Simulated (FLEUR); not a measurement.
# Nickel: cost and accuracy of the functional, part 2 of 4

Two starts of Nickel are run at each set of the functional. What moves?

FLEUR MaX-R8.1; several functionals; all-electron FLAPW, Dirac cores, scalar-relativistic bands.

So far, magnetization (μB): step 2 (rung 1 (LDA (VWN)), start ferro +, LDA LAPW, FLEUR) 0.566; step 4 (PBE LAPW) 0.603.

**5. Set 2 (PBE), start antiferro q=(0,1/2,1/2) +-**

Level of this step: PBE; all-electron FLAPW, Dirac cores, scalar-relativistic bands (FLEUR).

The k list default-1 (kpts.xml, not shown) is a Γ-centred 14×7×14 mesh.

The input, inp.xml:

```
<?xml version="1.0" encoding="UTF-8" standalone="no"?>
<fleurInput fleurInputVersion="0.39">
   <comment>
      Ni
   </comment>
   <calculationSetup>
      <cutoffs Kmax="3.6" Gmax="10.8" GmaxXC="10.8" numbands="0"/>
      <scfLoop itmax="90" minDistance="0.00002" maxIterBroyd="15" imix="Anderson" alpha="0.05" precondParam="0.0" spinf="2.0" sdNocoIR="T"/>
      <coreElectrons ctail="T" frcor="F" kcrel="0" coretail_lmax="0"/>
      <xcFunctional name="pbe" relativisticCorrections="F"/>
      <magnetism jspins="2"/>
      <soc l_soc="F" theta="0.0" phi="0.0" spav="F"/>
      <expertModes spex="0" secvar="F"/>
      <geometryOptimization l_f="F" forcealpha="1.0" forcemix="BFGS" epsdisp="0.00001" epsforce="0.00001"/>
      <ldaU l_linMix="F" mixParam="0.05" spinf="1.0"/>
   </calculationSetup>
   <cell>
      <bzIntegration valenceElectrons="36.0" mode="hist" fermiSmearingEnergy="0.00183747">
         <kPointListSelection listName="default-1"/>
         <xi:include xmlns:xi="http://www.w3.org/2001/XInclude" href="kpts.xml"> </xi:include>
      </bzIntegration>
      <xi:include xmlns:xi="http://www.w3.org/2001/XInclude" href="sym.xml"> </xi:include>
      <bulkLattice scale="1.0">
         <bravaisMatrix>
            <row-1>    0.0000000000000000     3.3295745993471009     3.3295745993471009</row-1>
            <row-2>    6.6591491986942017     0.0000000000000000     6.6591491986942017</row-2>
            <row-3>    6.6591491986942017     3.3295745993471009     3.3295745993471009</row-3>
         </bravaisMatrix>
      </bulkLattice>
   </cell>
   <atomSpecies>
      <species name="Nickel (Ni1.000" element="Ni" atomicNumber="28">
         <mtSphere radius="2.3" gridPoints="761" logIncrement="0.016"/>
         <atomicCutoffs lmax="8" lnonsphr="6"/>
         <electronConfig flipSpins="F">
            <coreConfig>(1s1/2) (2s1/2) (2p1/2) (2p3/2)</coreConfig>
            <valenceConfig>(3s1/2) (3p1/2) (3p3/2) (4s1/2) (3d3/2) (3d5/2)</valenceConfig>
            <stateOccupation state="(3d3/2)" spinUp="1.6" spinDown="1.6"/>
            <stateOccupation state="(3d5/2)" spinUp="2.9" spinDown="1.9"/>
         </electronConfig>
         <energyParameters s="4" p="4" d="3" f="4"/>
         <lo type="SCLO" l="0" n="3" eDeriv="0"/>
         <lo type="SCLO" l="1" n="3" eDeriv="0"/>
      </species>
      <species name="Nickel (Ni-1.000" element="Ni" atomicNumber="28">
         <mtSphere radius="2.3" gridPoints="761" logIncrement="0.016"/>
         <atomicCutoffs lmax="8" lnonsphr="6"/>
         <electronConfig flipSpins="F">
            <coreConfig>(1s1/2) (2s1/2) (2p1/2) (2p3/2)</coreConfig>
            <valenceConfig>(3s1/2) (3p1/2) (3p3/2) (4s1/2) (3d3/2) (3d5/2)</valenceConfig>
            <stateOccupation state="(3d3/2)" spinUp="1.6" spinDown="1.6"/>
            <stateOccupation state="(3d5/2)" spinUp="1.9" spinDown="2.9"/>
         </electronConfig>
         <energyParameters s="4" p="4" d="3" f="4"/>
         <lo type="SCLO" l="0" n="3" eDeriv="0"/>
         <lo type="SCLO" l="1" n="3" eDeriv="0"/>
      </species>
   </atomSpecies>
   <atomGroups>
      <atomGroup species="Nickel (Ni1.000">
         <relPos label="                   1">.0000000000 .0000000000 .0000000000</relPos>
         <force calculate="T" relaxXYZ="TTT"/>
      </atomGroup>
      <atomGroup species="Nickel (Ni-1.000">
         <relPos label="                   2">.0000000000 1.000/2.000 .0000000000</relPos>
         <force calculate="T" relaxXYZ="TTT"/>
      </atomGroup>
   </atomGroups>
   <output dos="F" band="F" slice="F">
      <bandDOS minEnergy="-.5*Htr" maxEnergy="0.5*Htr" sigma="0.015" storeEVData="T"/>
      <plotting iplot="0" polar="F">
         <plot TwoD="T" vec1="  1.0  0.0  0.0" vec2="  0.0  1.0  0.0" vec3="  0.0  0.0  1.0" zero="  0.0  0.0  0.0" file="plot"/>
      </plotting>
      <moessbauerParams electricFieldGradient="F" isomerShift="F" coreHyperfine="F" valenceHyperfine="F"/>
   </output>
</fleurInput>
```

The input, crystal.txt:

```
Ni
&input film=F cartesian=F /
0.00000000000  1.76193500000  1.76193500000
3.52387000000  0.00000000000  3.52387000000
3.52387000000  1.76193500000  1.76193500000
1.8897261246
1.0 1.0 1.0

2
28 0.00000000000  0.00000000000  0.00000000000 : 1.000
28 0.00000000000  0.50000000000  0.00000000000 : -1.000

&kpt div1=14 div2=7 div3=14 gamma=T /
```

The run is started by

```console
OMP_NUM_THREADS=1 inpgen -f crystal.txt > inpgen.log  # inp.xml is then edited as shown
OMP_NUM_THREADS=1 mpirun -n 4 fleur_MPI > fleur.log
```

Output:

```text
[banner, memory and clock lines left out]
Welcome to FLEUR        (www.flapw.de)
      MaX-Release 8.1          (www.max-centre.eu)

 ========== k-point set info ==========
 Selected k-point list: default-1
 k-point list type: mesh
 14 x 7 x 14
 Number of k points: 372

 [... set-up left out ...]
 Iteration:     1   Distance:      19.20405236 me/bohr^3
 Iteration:     2   Distance:      18.63203868 me/bohr^3
 Iteration:     3   Distance:      10.61042837 me/bohr^3
 Iteration:     4   Distance:       4.09169989 me/bohr^3
 Iteration:     5   Distance:       3.36617804 me/bohr^3
[...]
<sumOfEigenvalues value="    -1744.9351175165">
               <coreElectrons value="-1711.5086016799"/>
               <valenceElectrons value="-33.4265158366"/>
            </sumOfEigenvalues>
         [... left out ...]
            <freeEnergy value="-3041.6594982184"/>
            <extrapolationTo0K value="-3041.6584134660"/>
         </totalEnergy>
         <densityConvergence units="me/bohr^3">
            <chargeDensity spin="1" distance="0.0000093807"/>
            <chargeDensity spin="2" distance="0.0000097024"/>
            <overallChargeDensity distance="0.0000048451"/>
            <spinDensity distance="0.0000184605"/>
         </densityConvergence>
      </iteration>
```

Run time: 5.1 min. Hardware: 4 MPI ranks of Intel Xeon Platinum 8259CL at 2.50GHz (Skylake/Cascade Lake), shared host; peak memory 0.31 GiB.

This step gave:

```
free energy : -82767.7714 eV
final state : weak moments in the typed pattern, under 0.15 μB
```

This start lies +49.5 meV a seeded atom from the first, a change of +9.7 meV since set 1; its moments have collapsed.

**6. Set 3 (PBEsol), start ferro +**

The k list default-1 (kpts.xml, not shown) is a Γ-centred 14×14×14 mesh.

Changes to inp.xml since step 5:

```diff
@@ -9,3 +9,3 @@
       <coreElectrons ctail="T" frcor="F" kcrel="0" coretail_lmax="0"/>
-      <xcFunctional name="pbe" relativisticCorrections="F"/>
+      <xcFunctional name="PBEs" relativisticCorrections="F"/>
       <magnetism jspins="2"/>
@@ -17,3 +17,3 @@
    <cell>
-      <bzIntegration valenceElectrons="36.0" mode="hist" fermiSmearingEnergy="0.00183747">
+      <bzIntegration valenceElectrons="18.0" mode="hist" fermiSmearingEnergy="0.00183747">
          <kPointListSelection listName="default-1"/>
@@ -25,4 +25,4 @@
             <row-1>    0.0000000000000000     3.3295745993471009     3.3295745993471009</row-1>
-            <row-2>    6.6591491986942017     0.0000000000000000     6.6591491986942017</row-2>
-            <row-3>    6.6591491986942017     3.3295745993471009     3.3295745993471009</row-3>
+            <row-2>    3.3295745993471009     0.0000000000000000     3.3295745993471009</row-2>
+            <row-3>    3.3295745993471009     3.3295745993471009     0.0000000000000000</row-3>
          </bravaisMatrix>
@@ -44,15 +44,2 @@
       </species>
-      <species name="Nickel (Ni-1.000" element="Ni" atomicNumber="28">
-         <mtSphere radius="2.3" gridPoints="761" logIncrement="0.016"/>
-         <atomicCutoffs lmax="8" lnonsphr="6"/>
-         <electronConfig flipSpins="F">
-            <coreConfig>(1s1/2) (2s1/2) (2p1/2) (2p3/2)</coreConfig>
-            <valenceConfig>(3s1/2) (3p1/2) (3p3/2) (4s1/2) (3d3/2) (3d5/2)</valenceConfig>
-            <stateOccupation state="(3d3/2)" spinUp="1.6" spinDown="1.6"/>
-            <stateOccupation state="(3d5/2)" spinUp="1.9" spinDown="2.9"/>
-         </electronConfig>
-         <energyParameters s="4" p="4" d="3" f="4"/>
-         <lo type="SCLO" l="0" n="3" eDeriv="0"/>
-         <lo type="SCLO" l="1" n="3" eDeriv="0"/>
-      </species>
    </atomSpecies>
@@ -61,6 +48,2 @@
          <relPos label="                   1">.0000000000 .0000000000 .0000000000</relPos>
-         <force calculate="T" relaxXYZ="TTT"/>
-      </atomGroup>
-      <atomGroup species="Nickel (Ni-1.000">
-         <relPos label="                   2">.0000000000 1.000/2.000 .0000000000</relPos>
          <force calculate="T" relaxXYZ="TTT"/>
```

The input, crystal.txt:

```
Ni
&input film=F cartesian=F /
0.00000000000  1.76193500000  1.76193500000
1.76193500000  0.00000000000  1.76193500000
1.76193500000  1.76193500000  0.00000000000
1.8897261246
1.0 1.0 1.0

1
28 0.00000000000  0.00000000000  0.00000000000 : 1.000

&kpt div1=14 div2=14 div3=14 gamma=T /
```

Output:

```text
[banner, memory and clock lines left out]
Welcome to FLEUR        (www.flapw.de)
      MaX-Release 8.1          (www.max-centre.eu)

 ========== k-point set info ==========
 Selected k-point list: default-1
 k-point list type: mesh
 14 x 14 x 14
 Number of k points: 104

 [... set-up left out ...]
 Iteration:     1   Distance:       8.05528005 me/bohr^3
 Iteration:     2   Distance:       7.69241416 me/bohr^3
 Iteration:     3   Distance:       2.20836068 me/bohr^3
 Iteration:     4   Distance:       1.90526022 me/bohr^3
 Iteration:     5   Distance:       1.97067456 me/bohr^3
[...]
<sumOfEigenvalues value="     -871.8437962179">
               <coreElectrons value="-855.0613039546"/>
               <valenceElectrons value="-16.7824922633"/>
            </sumOfEigenvalues>
         [... left out ...]
            <freeEnergy value="-1519.5542418068"/>
            <extrapolationTo0K value="-1519.5539453828"/>
         </totalEnergy>
         <densityConvergence units="me/bohr^3">
            <chargeDensity spin="1" distance="0.0000077555"/>
            <chargeDensity spin="2" distance="0.0000078589"/>
            <overallChargeDensity distance="0.0000067726"/>
            <spinDensity distance="0.0000140695"/>
         </densityConvergence>
      </iteration>
```

It took 11 s on 4 MPI ranks; peak memory 0.2 GiB.

This step gave:

```
free energy                                                       : -41349.1774 eV
program's band gap on this mesh (in a metal only a level spacing) : 0.008797 eV
magnetization                                                     : 0.5993 μB
final state                                                       : ferromagnetic
largest moment                                                    : 0.6268 μB
```

The largest moment moves by -0.01 μB from set 2, at 0.76 times its CPU time.

**7. Set 3 (PBEsol), start antiferro q=(0,1/2,1/2) +-**

The k list default-1 (kpts.xml, not shown) is a Γ-centred 14×7×14 mesh.

Changes to inp.xml since step 6:

```diff
@@ -17,3 +17,3 @@
    <cell>
-      <bzIntegration valenceElectrons="18.0" mode="hist" fermiSmearingEnergy="0.00183747">
+      <bzIntegration valenceElectrons="36.0" mode="hist" fermiSmearingEnergy="0.00183747">
          <kPointListSelection listName="default-1"/>
@@ -25,4 +25,4 @@
             <row-1>    0.0000000000000000     3.3295745993471009     3.3295745993471009</row-1>
-            <row-2>    3.3295745993471009     0.0000000000000000     3.3295745993471009</row-2>
-            <row-3>    3.3295745993471009     3.3295745993471009     0.0000000000000000</row-3>
+            <row-2>    6.6591491986942017     0.0000000000000000     6.6591491986942017</row-2>
+            <row-3>    6.6591491986942017     3.3295745993471009     3.3295745993471009</row-3>
          </bravaisMatrix>
@@ -44,2 +44,15 @@
       </species>
+      <species name="Nickel (Ni-1.000" element="Ni" atomicNumber="28">
+         <mtSphere radius="2.3" gridPoints="761" logIncrement="0.016"/>
+         <atomicCutoffs lmax="8" lnonsphr="6"/>
+         <electronConfig flipSpins="F">
+            <coreConfig>(1s1/2) (2s1/2) (2p1/2) (2p3/2)</coreConfig>
+            <valenceConfig>(3s1/2) (3p1/2) (3p3/2) (4s1/2) (3d3/2) (3d5/2)</valenceConfig>
+            <stateOccupation state="(3d3/2)" spinUp="1.6" spinDown="1.6"/>
+            <stateOccupation state="(3d5/2)" spinUp="1.9" spinDown="2.9"/>
+         </electronConfig>
+         <energyParameters s="4" p="4" d="3" f="4"/>
+         <lo type="SCLO" l="0" n="3" eDeriv="0"/>
+         <lo type="SCLO" l="1" n="3" eDeriv="0"/>
+      </species>
    </atomSpecies>
@@ -48,2 +61,6 @@
          <relPos label="                   1">.0000000000 .0000000000 .0000000000</relPos>
+         <force calculate="T" relaxXYZ="TTT"/>
+      </atomGroup>
+      <atomGroup species="Nickel (Ni-1.000">
+         <relPos label="                   2">.0000000000 1.000/2.000 .0000000000</relPos>
          <force calculate="T" relaxXYZ="TTT"/>
```

The input, crystal.txt:

```
Ni
&input film=F cartesian=F /
0.00000000000  1.76193500000  1.76193500000
3.52387000000  0.00000000000  3.52387000000
3.52387000000  1.76193500000  1.76193500000
1.8897261246
1.0 1.0 1.0

2
28 0.00000000000  0.00000000000  0.00000000000 : 1.000
28 0.00000000000  0.50000000000  0.00000000000 : -1.000

&kpt div1=14 div2=7 div3=14 gamma=T /
```

Output:

```text
[banner, memory and clock lines left out]
Welcome to FLEUR        (www.flapw.de)
      MaX-Release 8.1          (www.max-centre.eu)

 ========== k-point set info ==========
 Selected k-point list: default-1
 k-point list type: mesh
 14 x 7 x 14
 Number of k points: 372

 [... set-up left out ...]
 Iteration:     1   Distance:      19.22067361 me/bohr^3
 Iteration:     2   Distance:      18.65976008 me/bohr^3
 Iteration:     3   Distance:       5.83847481 me/bohr^3
 Iteration:     4   Distance:       4.52954153 me/bohr^3
 Iteration:     5   Distance:       3.42421648 me/bohr^3
[...]
<sumOfEigenvalues value="    -1743.6683128855">
               <coreElectrons value="-1710.1213404191"/>
               <valenceElectrons value="-33.5469724664"/>
            </sumOfEigenvalues>
         [... left out ...]
            <freeEnergy value="-3039.1049932197"/>
            <extrapolationTo0K value="-3039.1038460197"/>
         </totalEnergy>
         <densityConvergence units="me/bohr^3">
            <chargeDensity spin="1" distance="0.0000098554"/>
            <chargeDensity spin="2" distance="0.0000084463"/>
            <overallChargeDensity distance="0.0000126478"/>
            <spinDensity distance="0.0000133031"/>
         </densityConvergence>
      </iteration>
```

The job ended after 6.3 min (4 MPI ranks; peak memory 0.31 GiB; 25 min of CPU time).

This step gave:

- free energy: -82698.2598 eV
- program's band gap on this mesh (in a metal only a level spacing): 1.20e-9 eV
- final state: non-magnetic

This start lies +47.5 meV a seeded atom from the first, a change of -2.0 meV since set 2; its moments have collapsed.

**8. Set 4 (revPBE), start ferro +**

The k list default-1 (kpts.xml, not shown) is a Γ-centred 14×14×14 mesh.

Changes to inp.xml since step 7:

```diff
@@ -9,3 +9,3 @@
       <coreElectrons ctail="T" frcor="F" kcrel="0" coretail_lmax="0"/>
-      <xcFunctional name="PBEs" relativisticCorrections="F"/>
+      <xcFunctional name="rpbe" relativisticCorrections="F"/>
       <magnetism jspins="2"/>
@@ -17,3 +17,3 @@
    <cell>
-      <bzIntegration valenceElectrons="36.0" mode="hist" fermiSmearingEnergy="0.00183747">
+      <bzIntegration valenceElectrons="18.0" mode="hist" fermiSmearingEnergy="0.00183747">
          <kPointListSelection listName="default-1"/>
@@ -25,4 +25,4 @@
             <row-1>    0.0000000000000000     3.3295745993471009     3.3295745993471009</row-1>
-            <row-2>    6.6591491986942017     0.0000000000000000     6.6591491986942017</row-2>
-            <row-3>    6.6591491986942017     3.3295745993471009     3.3295745993471009</row-3>
+            <row-2>    3.3295745993471009     0.0000000000000000     3.3295745993471009</row-2>
+            <row-3>    3.3295745993471009     3.3295745993471009     0.0000000000000000</row-3>
          </bravaisMatrix>
@@ -44,15 +44,2 @@
       </species>
-      <species name="Nickel (Ni-1.000" element="Ni" atomicNumber="28">
-         <mtSphere radius="2.3" gridPoints="761" logIncrement="0.016"/>
-         <atomicCutoffs lmax="8" lnonsphr="6"/>
-         <electronConfig flipSpins="F">
-            <coreConfig>(1s1/2) (2s1/2) (2p1/2) (2p3/2)</coreConfig>
-            <valenceConfig>(3s1/2) (3p1/2) (3p3/2) (4s1/2) (3d3/2) (3d5/2)</valenceConfig>
-            <stateOccupation state="(3d3/2)" spinUp="1.6" spinDown="1.6"/>
-            <stateOccupation state="(3d5/2)" spinUp="1.9" spinDown="2.9"/>
-         </electronConfig>
-         <energyParameters s="4" p="4" d="3" f="4"/>
-         <lo type="SCLO" l="0" n="3" eDeriv="0"/>
-         <lo type="SCLO" l="1" n="3" eDeriv="0"/>
-      </species>
    </atomSpecies>
@@ -61,6 +48,2 @@
          <relPos label="                   1">.0000000000 .0000000000 .0000000000</relPos>
-         <force calculate="T" relaxXYZ="TTT"/>
-      </atomGroup>
-      <atomGroup species="Nickel (Ni-1.000">
-         <relPos label="                   2">.0000000000 1.000/2.000 .0000000000</relPos>
          <force calculate="T" relaxXYZ="TTT"/>
```

The input, crystal.txt:

```
Ni
&input film=F cartesian=F /
0.00000000000  1.76193500000  1.76193500000
1.76193500000  0.00000000000  1.76193500000
1.76193500000  1.76193500000  0.00000000000
1.8897261246
1.0 1.0 1.0

1
28 0.00000000000  0.00000000000  0.00000000000 : 1.000

&kpt div1=14 div2=14 div3=14 gamma=T /
```

Output:

```text
[banner, memory and clock lines left out]
Welcome to FLEUR        (www.flapw.de)
      MaX-Release 8.1          (www.max-centre.eu)

 ========== k-point set info ==========
 Selected k-point list: default-1
 k-point list type: mesh
 14 x 14 x 14
 Number of k points: 104

 [... set-up left out ...]
 Iteration:     1   Distance:       8.32220049 me/bohr^3
 Iteration:     2   Distance:       7.92257560 me/bohr^3
 Iteration:     3   Distance:       5.76342054 me/bohr^3
 Iteration:     4   Distance:       1.48808806 me/bohr^3
 Iteration:     5   Distance:       1.30580128 me/bohr^3
[...]
<sumOfEigenvalues value="     -872.4584148967">
               <coreElectrons value="-855.7783053820"/>
               <valenceElectrons value="-16.6801095147"/>
            </sumOfEigenvalues>
         [... left out ...]
            <freeEnergy value="-1520.9629548538"/>
            <extrapolationTo0K value="-1520.9626644134"/>
         </totalEnergy>
         <densityConvergence units="me/bohr^3">
            <chargeDensity spin="1" distance="0.0000061232"/>
            <chargeDensity spin="2" distance="0.0000050832"/>
            <overallChargeDensity distance="0.0000090993"/>
            <spinDensity distance="0.0000066232"/>
         </densityConvergence>
      </iteration>
```

Run time: 11 s. Hardware: 4 MPI ranks; peak memory 0.2 GiB; 44 s of CPU time.

This step gave:

```yaml
free_energy: -41387.5104 eV
program_s_band_gap_on_this_mesh_in_a_metal_only_a_level_spacing: 0.001375 eV
magnetization: 0.6144 μB
final_state: ferromagnetic
largest_moment: 0.6457 μB
```

The largest moment moves by +0.02 μB from set 3, at 1.1 times its CPU time.

(Part 2 of 4 ends here.)

[Logs and program files are shortened in this print: banners, set-up blocks, solver, clock and traceback lines can be left out without a mark of their own.]

[Logs are printed without paths, hosts, clocks, repeated set-up lines and the standing remarks that a program may print on its own settings, such as how far it seeks lower states.]

[Hosts, paths, dates, database ids (printed as entryN), source tags and the programs' standing remarks are cut or masked in the printed files.]

[Where a cell is said to come from a database of computed structures, the database is the Materials Project.]
